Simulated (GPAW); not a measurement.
**2H-TaSe2 monolayer: work function by functional and basis**

The cell holds 3 atoms: 2 Se and 1 Ta. Cell: a = 3.475 Å, b = 3.475 Å, c = 19.348 Å, α = 90.0°, β = 90.0°, γ = 120.0°. Vacuum lies along c.

| Quantity | Value |
| --- | --- |
| method | GPAW, PAW setups; slab in vacuum (and 2 further levels or steps) |
| program | GPAW 26.7.0 |
| settings of one run | mode pw, cutoff 400 eV, PBE, k mesh (9, 9), fermi-dirac smearing, smearing width 0.05 eV, nbands 160, dipole on, probe 5.8 Å, vac 8 Å |
| cost | 9 runs, 8 min in all on 1 thread of Arm Neoverse V1, shared host (the runs of this entry) |
| notes | The cell holds an odd number of electrons, so without spin polarisation it must come out metallic and without a moment, whatever its true state. The layer’s cell and atoms come from the relaxation; spin-orbit coupling and temperature are left out. |
| work function, both faces | 5.39 eV |
| dipole along the normal | 2.8e-4 e Å, near the numerical noise |

With plane waves and PBE the work function is 5.39 eV on the upper face and 5.39 eV on the lower. Over the sound runs of the table the upper face's work function spans 5.288 (RPBE) to 5.695 eV (vdW-DF2).

[Hosts, paths, dates, database ids (printed as entryN), source tags and the programs' standing remarks are cut or masked in the printed files.]
